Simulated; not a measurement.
# As (R-3m, 2 atoms in the cell): modes against biaxial strain in the (0001) plane, that of a and b, part 2 of 3

Wanted: the shifts of the zone-centre modes of As (R-3m, 2 atoms in the cell) with strain.

DFT LDA, scalar-relativistic, plane waves, PAW; PAW set soft_1.

So far: The starting structure; Relaxation.

The database entry behind the starting cell differs from later determinations by our own check (old inner coordinate), so it need not match the best structure at ambient conditions.

### Step 3. Tight relaxation

Phonons need small forces and stress, so the relaxation is finished with tight tolerances on 15×15×15 k points.

input.yaml

```yaml
crystal:
  lattice:
    - [1.8799234706, 1.0853743218, 3.3291350658]
    - [-1.8799234706, 1.0853743218, 3.3291350658]
    - [0.0, -2.1707486436, 3.3291350658]
  atoms:
    - { symbol: As, position: [0.7694852619, 0.7694852619, 0.7694852619] }
    - { symbol: As, position: [0.2305147381, 0.2305147381, 0.2305147381] }
kpoints:
  mp_grid: { grid: [15, 15, 15] }
hamiltonian:
  xc: lda
  pseudopotentials: { kind: paw, paw: { folder: soft_1 }, xc_functional: pbe }
scf:
  occupations: { method: methfessel_paxton, width: 0.2 }
output:
  forces: true
  stress: true
  eigenvalues: true
  write_density: true
  write_potential: true
  elf: true
  volumetric_format: npy
relax:
  adjacent_minimum: "off"
  f_tol: 0.001
  max_steps: 60
  cell: { stress_tol: 0.01 }
```

Command:

```bash
dft run input.yaml --threads 4 --pin off --max-ram 10240MiB --backend cpu --events-out ev --progress --plain --runs-dir out
```

Numbers of over 12 decimals in the logs are rounded to 6 here.

Output:

```text
[...]
Crystal: 2 atoms, lattice volume = 40.757 Å³
Basis set: ecut = 420 eV, 773 PW (Γ)
Bands: 19, of which v1, the nominal top of the filled ones, is band 15 counted from 1 (14 counted from 0)
Symmetry: 12 space group operations
[...]
k-points: 344 of 3375
[...]
k-point 343: bands = [... 11 lower, 0.2184, 8.0745, 8.7815, 10.3529, 11.0795, 11.2939, 12.9537, 19.0094]
--- Relaxed structure (3 steps of the walk, 3 accepted, 1 SCFs on fresh bases) ---
[...]
cell:  # Å, volume = 40.7465 Å³
    - [1.880160, 1.085511, 3.327437]
    - [-1.880160, 1.085511, 3.327437]
    - [0, -2.171022, 3.327437]
  atoms:
    - { symbol: As, position: [0.769437, 0.769437, 0.769437] }
    - { symbol: As, position: [0.230563, 0.230563, 0.230563] }
[key lines of the parts left out:]
SCF converged after 5 iterations
Free energy (F): -9547.350687 eV
Fermi energy:    10.722905 eV
P = ⅓ Tr σ = -0.0043 GPa (-0.043 kbar)
```

It took 16 s on 4 threads of Arm Neoverse V1, shared host; peak memory 0.52 GiB; 61 s of CPU time.

Little changed from the start: no atom moved by 0.005 Å and no cell edge by 0.1 %.

This step gave:

* pressure: -0.004281 GPa
* volume per atom: 20.37 Å³

Valence density in the ac plane of the conventional cell at fractional y = 0.000, with atoms of As within 0.2 Å of it. It is the smooth field of the valence electrons, not physical close to the nuclei.

Ten steps, logarithmic in the rise over the least value, from '_' (0 e/Å³) to '@' (36 e/Å³), each cell a mean:
```
____________________________
____________......__________
....______..........______..
::::....................::::
%%**--....________....::++##
@@%%==::..__________..::**@@
**++::..____________..::--**
::......______________....::
____________________________
____________......__________
__________..........________
__________..........________
__________..........________
__________........__________
______________..____________
....______________________..
--::....______________..::--
%%**--....__________..::++##
@@%%==::..__________..::**@@
**++::....________....::--++
............................
__________........__________
______________..____________
____________________________
```
Columns run along a (3.8 Å), rows up along c (10.0 Å), edges of the conventional cell, whose origin can differ from the input's. Atoms in or near the plane, at fractional coordinates: As at (0.00, 0.77), As at (0.00, 0.23).

Electrostatic potential energy in the ac plane of the conventional cell at fractional y = 0.000, with atoms of As within 0.2 Å of it. With pseudopotentials it is smooth inside the atoms' cores, unlike the true potential.

Values in eV, 24 rows by 14 columns, each cell a mean:
```
14 14 14 13 12 11 10 10 11 12 13 13 14 14
13 13 13 12 11  9  8  7  8 10 12 13 13 13
 6  8  9 10 10  8  6  5  7  9 10 10  9  7
-6 -6 -2  6  9  9  9  8  9  9  8  2 -4 -6
13  8 -5 -4  7 10 11 11 11 10  3 -7  0 11
15 14  0 -6  6 11 13 13 12 10  1 -7  7 15
 7  1 -6  0  9 12 13 13 13 11  6 -5 -4  4
-3 -1  3  9 12 12 13 13 13 12 11  7  1 -3
11 11 12 12 12 11 11 11 11 12 12 12 12 11
13 13 13 12 11  9  8  7  8 10 12 13 13 13
14 14 13 12 10  8  6  5  7  9 11 13 13 14
14 14 13 12 10  9  7  7  8  9 11 13 13 14
14 14 13 12 10  8  7  6  7  9 11 13 13 14
14 14 13 12 10  8  6  5  7  9 11 13 13 14
13 13 13 12 11 10  9  9 10 11 12 13 13 13
 7  8 10 12 12 12 12 12 12 12 12 11 10  8
-4 -5 -3  6 11 12 13 13 13 12  9  2 -4 -5
13  9 -4 -4  8 12 13 13 13 11  3 -7  1 12
15 14 -1 -6  6 11 12 12 12 10  1 -7  6 15
 5 -1 -7 -1  8 10 10 10 10 10  5 -5 -5  2
-3 -1  4  9 10  9  7  7  8  9  9  7  2 -2
10 11 11 11 10  8  6  5  7  9 11 11 11 10
13 13 13 13 11 10  9  8  9 11 12 13 13 13
14 14 14 13 13 12 11 11 11 12 13 14 14 14
```
Columns run along a (3.8 Å; values clipped at the 3rd and 97th percentile), rows up along c (10.0 Å), edges of the conventional cell, whose origin can differ from the input's. Atoms in or near the plane, at fractional coordinates: As at (0.00, 0.77), As at (0.00, 0.23).

ELF in the ac plane of the conventional cell at fractional y = 0.000, with atoms of As within 0.2 Å of it. It is the smooth field of the valence electrons, not physical close to the nuclei.

Ten even steps from '0' (0.03) to '9' (0.72), each cell a mean:
```
00012455432100
22234666654222
55556677666555
67777666677776
23687543468852
12687421358841
57886310147986
99964222225799
76433455532357
11124677753111
00125788864100
00136899974200
00135899874200
00125788764100
33223577653223
98643344333578
99984211136899
34786310247863
12687532368741
35787654568864
66777666667776
44445677665444
11123566543111
00012344431000
```
Columns run along a (3.8 Å), rows up along c (10.0 Å), edges of the conventional cell, whose origin can differ from the input's. Atoms in or near the plane, at fractional coordinates: As at (0.00, 0.77), As at (0.00, 0.23).

The largest force component left is 0.021 meV/Å and the pressure is -0.004 GPa, within the tolerances set. The cell now holds 20.37 Å³/atom.

### Step 4. Zone-centre response at rest

Phonons follow from the second derivative of the energy, found here by linear response.

The modes at rest are the reference of the series.

input.yaml, the sections that differ from step 3:

```yaml
crystal:
  lattice:
    - [1.880160098, 1.0855109387, 3.3274367041]
    - [-1.880160098, 1.0855109387, 3.3274367041]
    - [0.0, -2.1710218775, 3.3274367041]
  atoms:
    - { symbol: As, position: [0.7694367433, 0.7694367433, 0.7694367433] }
    - { symbol: As, position: [0.2305632567, 0.2305632567, 0.2305632567] }
output:
  eigenvalues: true
phonons:
  method: dfpt
# kpoints, hamiltonian, scf: as in step 3
# relax: removed
```

Output:

```text
[...]
Crystal: 2 atoms, lattice volume = 40.746 Å³
Basis set: ecut = 420 eV, 773 PW (Γ), exchange–correlation on 54×54×54 points (8 copies of the dense FFT grid, shifted against one another)
Bands: 19, of which v1, the nominal top of the filled ones, is band 15 counted from 1 (14 counted from 0)
Symmetry: 12 space group operations
k-points: 904 of 3375 (irreducible under 2 space group operations, time reversal used)
[...]
SCF iter   1: F=—  HF=-9547.385355 eV  |F-HF|=—  |Δ(HF+E_count)|=         —  Δρ=2.29e-2  dr2=1.48e-1  ethr=3.10e-3  ⟨swp⟩=5.0  Hψ=77811  notcnv=0
[...]
SCF iter  11: F=-9547.350688 eV  HF=-9547.350688 eV  |F-HF|=3.64e-12  |Δ(HF+E_count)|=  3.64e-12  S|Δr|=    0.00e0  Δρ=6.40e-8  dr2=2.47e-12  ethr=1.00e-12  ⟨swp⟩=5.0  Hψ=67128  notcnv=0
SCF 1 converged in 11 iterations: F = -9547.350688 eV  dr2 = 2.47e-12
[...]
DFPT response loops at Γ: preconditioner auto → Kerker (q_TF=auto, 2.593 Å⁻¹) (partly filled bands, converged f_vac=0.001); β = 1.00, the filter's whole step (`scf.mixing.beta` (0.50) is not read by the response loops under this deck's `scf.mixing.preconditioner`; to damp them name `kerker` or `kerker_dos`, under which they read `scf.mixing.beta`, and type it under 1.00, their step now; both keys bind the ground state too); Broyden in place of MSR1
SCF converged after 11 iterations
[...]
Free energy (F): -9547.350688 eV
[...]
Internal energy: -9547.352007 eV  (E = F + TS)
E sigma→0 (E₀):  -9547.351017 eV
Entropy (-TS):   0.001319 eV (0.660 meV/atom)
Fermi energy:    10.722905 eV
[...]
--- Band table (eV; the first three rows and the last of 904) ---
  k-point 0: bands = [... 11 lower, 5.1676, 8.3268, 8.6072, 8.6072, 12.8864, 13.8981, 13.8981, 17.2345]
  k-point 1: bands = [... 11 lower, 4.8921, 8.3502, 8.5779, 8.6721, 12.9355, 13.7497, 13.7923, 16.8817]
  k-point 2: bands = [... 11 lower, 4.1922, 8.3171, 8.5005, 8.8977, 12.9051, 13.3974, 13.4720, 16.4173]
  k-point 903: bands = [... 11 lower, 0.2184, 8.0745, 8.7815, 10.3529, 11.0795, 11.2938, 12.9537, 19.0094]
--- Phonons (Γ-DFPT): 2 representative perturbations + reference, on 904 of 3375 k-points (Σ response iterations 6) ---
  k mesh reduced under 2 symmetry operations, with k and −k counted as one. Each operation leaves every solved perturbation unchanged. A smaller set is not used because it would not reduce the number of displacements times k-points to solve
  ASR residual: 9.764e-6 → 0.000e0 eV/Å²; symmetrization residual: 9.337e-6 eV/Å²
  ASR residual per site (eV/Å²): 9.76e-6 9.76e-6
  Γ frequencies (cm⁻¹): 0.00 0.00 0.00 163.01 163.01 236.32
  non-analytic LO–TO correction: not included (Born effective charges unavailable; polar crystals: no LO–TO splitting at Γ)
```

The job ended after 60 s (4 threads; peak memory 2.2 GiB; 3.8 min of CPU time).

In the SCF lines HF is the Harris–Foulkes energy and dr2 the Hartree energy of the density residual, in eV; the loop may stop once dr2 is under the threshold and the program's other checks hold. Hψ counts applications of the Hamiltonian.

This step gave:

```yaml
sum_rule_residual_before_enforcement: 9.76e-6 eV/Å²
point_group: -3m
highest_optical_mode_at_the_zone_centre_no_lo_to_term: 236.3 cm⁻¹
lowest_optical_zone_centre_mode: 163.0 cm⁻¹
```

Patterns of degenerate modes are one choice out of their space. Modes at Γ:

```tsv
mode	frequency (cm⁻¹)	symmetry
1	0.0	acoustic
2	0.0	acoustic
3	0.0	acoustic
4	163.0	Eg
5	163.0	Eg
6	236.3	A1g
```

Displacements in mode 5 (163.0 cm⁻¹), the largest set to 1:
```
As1  0.00  1.00  0.00
As2  0.00 -1.00  0.00
```

Displacements in mode 6 (236.3 cm⁻¹), the largest set to 1:
```
As1  0.00  0.00  1.00
As2  0.00  0.00 -1.00
```

Before it was imposed, the acoustic sum rule was missed by 9.8e-6 eV/Å². Small misses are needed for a sound result but don't prove that mesh and cutoff are converged. The lowest optical mode is real, 163 cm⁻¹.

### Step 5. Relaxation of a member: biaxial strain of +4 % in the (0001) plane, that of a and b

The cell takes a biaxial strain of +4 % in the (0001) plane, that of a and b. The strained lengths are held, while the rest of the cell and the atoms relax.

input.yaml, the sections that differ from step 4:

```yaml
crystal:
  lattice:
    - [1.955366502, 1.1289313763, 3.2401827419]
    - [-1.955366502, 1.1289313763, 3.2401827419]
    - [0.0, -2.2578627526, 3.2401827419]
  atoms:
    - { symbol: As, position: [0.7696141833, 0.7696141833, 0.7696141833] }
    - { symbol: As, position: [0.2303858167, 0.2303858167, 0.2303858167] }
  conventional_axes: [[1, -1, 0], [0, 1, -1], [1, 1, 1]]
output:
  forces: true
  stress: true
  eigenvalues: true
relax:
  adjacent_minimum: "off"
  f_tol: 0.001
  max_steps: 60
  cell: { stress_tol: 0.01, fix: [a, b, gamma] }
# kpoints, hamiltonian, scf: as in step 4
# phonons: removed
```

Output:

```text
[...]
Crystal: 2 atoms, lattice volume = 42.916 Å³
Basis set: ecut = 420 eV, 869 PW (Γ)
Bands: 19, of which v1, the nominal top of the filled ones, is band 15 counted from 1 (14 counted from 0)
Symmetry: 12 space group operations
[...]
k-points: 344 of 3375
[...]
k-point 343: bands = [... 11 lower, -0.1501, 7.1353, 7.8710, 9.1382, 9.8762, 10.2210, 11.7052, 18.4882]
--- Relaxed structure (4 steps of the walk, 4 accepted, 1 SCFs on fresh bases) ---
[...]
cell:  # Å, volume = 42.5596 Å³
    - [1.955367, 1.128931, 3.213297]
    - [-1.955367, 1.128931, 3.213297]
    - [0, -2.257863, 3.213297]
  atoms:
    - { symbol: As, position: [0.769737, 0.769737, 0.769737] }
    - { symbol: As, position: [0.230263, 0.230263, 0.230263] }
[key lines of the parts left out:]
SCF converged after 6 iterations
Free energy (F): -9547.283667 eV
Fermi energy:    9.718993 eV
P = ⅓ Tr σ = -4.1959 GPa (-41.959 kbar)
```

The job ended after 19 s (4 threads; peak memory 0.53 GiB; 75 s of CPU time).

Relaxation path:

```tsv
step	energy less that of the first step (eV)	largest force component (eV/Å)	pressure (GPa)	volume (Å³)
1	0.0000	0.0677	-4.69	42.92
2	-0.0010	0.0389	-4.03	42.50
3	-0.0011	0.0033	-4.20	42.57
4	-0.0011	0.0004	-4.20	42.56
5*	-0.0010	0.0004	-4.20	42.56
```

Relaxation steps marked * repeat the geometry before them on a plane-wave basis chosen anew for their cell, so energy and pressure can jump there.

Forces are held to the 12 operations that the run works with; a distortion that breaks them can't arise in this run.

```tsv
conventional cell, symmetrised	before	after	change
a (Å)	3.911	3.911	+0.0 %
b (Å)	3.911	3.911	+0.0 %
c (Å)	9.721	9.640	-0.8 %
volume (Å³/atom)	21.46	21.28	-0.8 %
```

Final coordinates:

```cif
data_structure
_symmetry_space_group_name_H-M 'P 1'
_symmetry_Int_Tables_number 1
_cell_length_a 3.9272
_cell_length_b 3.9272
_cell_length_c 3.9272
_cell_angle_alpha 59.722
_cell_angle_beta 59.722
_cell_angle_gamma 59.722
_cell_volume 42.56
loop_
_atom_site_label
_atom_site_type_symbol
_atom_site_fract_x
_atom_site_fract_y
_atom_site_fract_z
_atom_site_occupancy
As1 As 0.76974 0.76974 0.76974 1
As2 As 0.23026 0.23026 0.23026 1
```

Numbers from this step:

| Property | Result |
| --- | --- |
| pressure | -4.196 GPa |
| volume per atom | 21.28 Å³ |

The largest force component left is 0.43 meV/Å.

### Step 6. Modes of this member: biaxial strain of +4 % in the (0001) plane, that of a and b

The zone-centre modes follow for biaxial strain of +4 % in the (0001) plane, that of a and b.

input.yaml, the sections that differ from step 5:

```yaml
crystal:
  lattice:
    - [1.955366502, 1.1289313763, 3.2132969022]
    - [-1.955366502, 1.1289313763, 3.2132969022]
    - [0.0, -2.2578627526, 3.2132969022]
  atoms:
    - { symbol: As, position: [0.7697373675, 0.7697373675, 0.7697373675] }
    - { symbol: As, position: [0.2302626325, 0.2302626325, 0.2302626325] }
output:
  eigenvalues: true
phonons:
  method: dfpt
# kpoints, hamiltonian, scf: as in step 5
# relax: removed
```

Output:

```text
[...]
Crystal: 2 atoms, lattice volume = 42.560 Å³
Basis set: ecut = 420 eV, 869 PW (Γ), exchange–correlation on 54×54×54 points (8 copies of the dense FFT grid, shifted against one another)
Bands: 19, of which v1, the nominal top of the filled ones, is band 15 counted from 1 (14 counted from 0)
Symmetry: 12 space group operations
k-points: 904 of 3375 (irreducible under 2 space group operations, time reversal used)
[...]
SCF iter   1: F=—  HF=-9547.310406 eV  |F-HF|=—  |Δ(HF+E_count)|=         —  Δρ=2.07e-2  dr2=1.24e-1  ethr=3.10e-3  ⟨swp⟩=5.0  Hψ=78039  notcnv=0
[...]
SCF iter  11: F=-9547.283668 eV  HF=-9547.283668 eV  |F-HF|=1.82e-12  |Δ(HF+E_count)|=  5.46e-12  S|Δr|=    0.00e0  Δρ=1.04e-7  dr2=5.48e-12  ethr=1.00e-12  ⟨swp⟩=5.2  Hψ=72584  notcnv=0
SCF 1 converged in 11 iterations: F = -9547.283668 eV  dr2 = 5.48e-12
[...]
SCF converged after 11 iterations
[...]
Free energy (F): -9547.283668 eV
[...]
Internal energy: -9547.284667 eV  (E = F + TS)
E sigma→0 (E₀):  -9547.283917 eV
Entropy (-TS):   0.001000 eV (0.500 meV/atom)
Fermi energy:    9.718992 eV
[...]
--- Band table (eV; the first three rows and the last of 904) ---
  k-point 0: bands = [... 11 lower, 4.2439, 7.6941, 7.6941, 8.3510, 12.2022, 13.1516, 13.1516, 16.1973]
  k-point 1: bands = [... 11 lower, 3.9750, 7.6807, 7.8106, 8.3622, 12.1687, 13.0288, 13.0424, 15.9986]
  k-point 2: bands = [... 11 lower, 3.3011, 7.6464, 8.0073, 8.4344, 12.0137, 12.7151, 12.7154, 15.6878]
  k-point 903: bands = [... 11 lower, -0.1501, 7.1353, 7.8710, 9.1382, 9.8762, 10.2210, 11.7052, 18.4882]
[...]
ASR residual: 2.108e-5 → 0.000e0 eV/Å²; symmetrization residual: 2.204e-6 eV/Å²
  ASR residual per site (eV/Å²): 2.11e-5 2.11e-5
  Γ frequencies (cm⁻¹): 0.00 0.00 0.00 112.40 112.40 207.52
[...]
```

Elapsed: 60 s, on 4 threads; peak memory 2.2 GiB.

Numbers from this step:

```yaml
sum_rule_residual_before_enforcement: 2.11e-5 eV/Å²
highest_optical_mode_at_the_zone_centre_no_lo_to_term: 207.5 cm⁻¹
lowest_optical_zone_centre_mode: 112.4 cm⁻¹
```

Patterns of degenerate modes are one choice out of their space. Modes at Γ:

```tsv
mode	frequency (cm⁻¹)	symmetry
1	0.0	acoustic
2	0.0	acoustic
3	0.0	acoustic
4	112.4	Eg
5	112.4	Eg
6	207.5	A1g
```

Displacements in mode 4 (112.4 cm⁻¹), the largest set to 1:
```
As1  0.24  1.00  0.00
As2 -0.24 -1.00  0.00
```

Displacements in mode 6 (207.5 cm⁻¹), the largest set to 1:
```
As1  0.00  0.00  1.00
As2  0.00  0.00 -1.00
```

The lowest optical mode is real, 112 cm⁻¹, and the highest lies at 207.5 cm⁻¹.

For the highest optical mode at the zone centre (no LO-TO term), step 4 gave 236 cm⁻¹; this run, with strain 4 %, gives 208 cm⁻¹ (-12 %).

### Step 7. A member of the series: biaxial strain of -4 % in the (0001) plane, that of a and b

The cell takes a biaxial strain of -4 % in the (0001) plane, that of a and b. The strained lengths are held, while the rest of the cell and the atoms relax.

input.yaml, the sections that differ from step 6:

```yaml
crystal:
  lattice:
    - [1.8049536941, 1.0420905011, 3.474329365]
    - [-1.8049536941, 1.0420905011, 3.474329365]
    - [0.0, -2.0841810023, 3.474329365]
  atoms:
    - { symbol: As, position: [0.7696994218, 0.7696994218, 0.7696994218] }
    - { symbol: As, position: [0.2303005782, 0.2303005782, 0.2303005782] }
  conventional_axes: [[1, -1, 0], [0, 1, -1], [1, 1, 1]]
output:
  forces: true
  stress: true
  eigenvalues: true
relax:
  adjacent_minimum: "off"
  f_tol: 0.001
  max_steps: 60
  cell: { stress_tol: 0.01, fix: [a, b, gamma] }
# kpoints, hamiltonian, scf: as in step 6
# phonons: removed
```

Output:

```text
[...]
Crystal: 2 atoms, lattice volume = 39.210 Å³
Basis set: ecut = 420 eV, 749 PW (Γ)
Bands: 19, of which v1, the nominal top of the filled ones, is band 15 counted from 1 (14 counted from 0)
Symmetry: 12 space group operations
[...]
k-points: 344 of 3375
[...]
k-point 343: bands = [... 11 lower, 0.3002, 8.7805, 9.4653, 11.3445, 12.1230, 12.2190, 13.7635, 18.9027]
--- Relaxed structure (5 steps of the walk, 5 accepted, 2 SCFs on fresh bases) ---
[...]
cell:  # Å, volume = 40.1717 Å³
    - [1.804954, 1.042091, 3.559572]
    - [-1.804954, 1.042091, 3.559572]
    - [0, -2.084181, 3.559572]
  atoms:
    - { symbol: As, position: [0.770236, 0.770236, 0.770236] }
    - { symbol: As, position: [0.229764, 0.229764, 0.229764] }
[key lines of the parts left out:]
SCF converged after 7 iterations
Free energy (F): -9547.294584 eV
Fermi energy:    11.024168 eV
P = ⅓ Tr σ = 2.7976 GPa (27.976 kbar)
```

Elapsed: 27 s, on 4 threads; peak memory 0.52 GiB.

[end of part 2 of 3]

[Logs are printed without paths, hosts, clocks, repeated set-up lines and the standing remarks that a program may print on its own settings, such as how far it seeks lower states.]

[Hosts, paths, dates, database ids (printed as entryN), source tags and the programs' standing remarks are cut or masked in the printed files.]
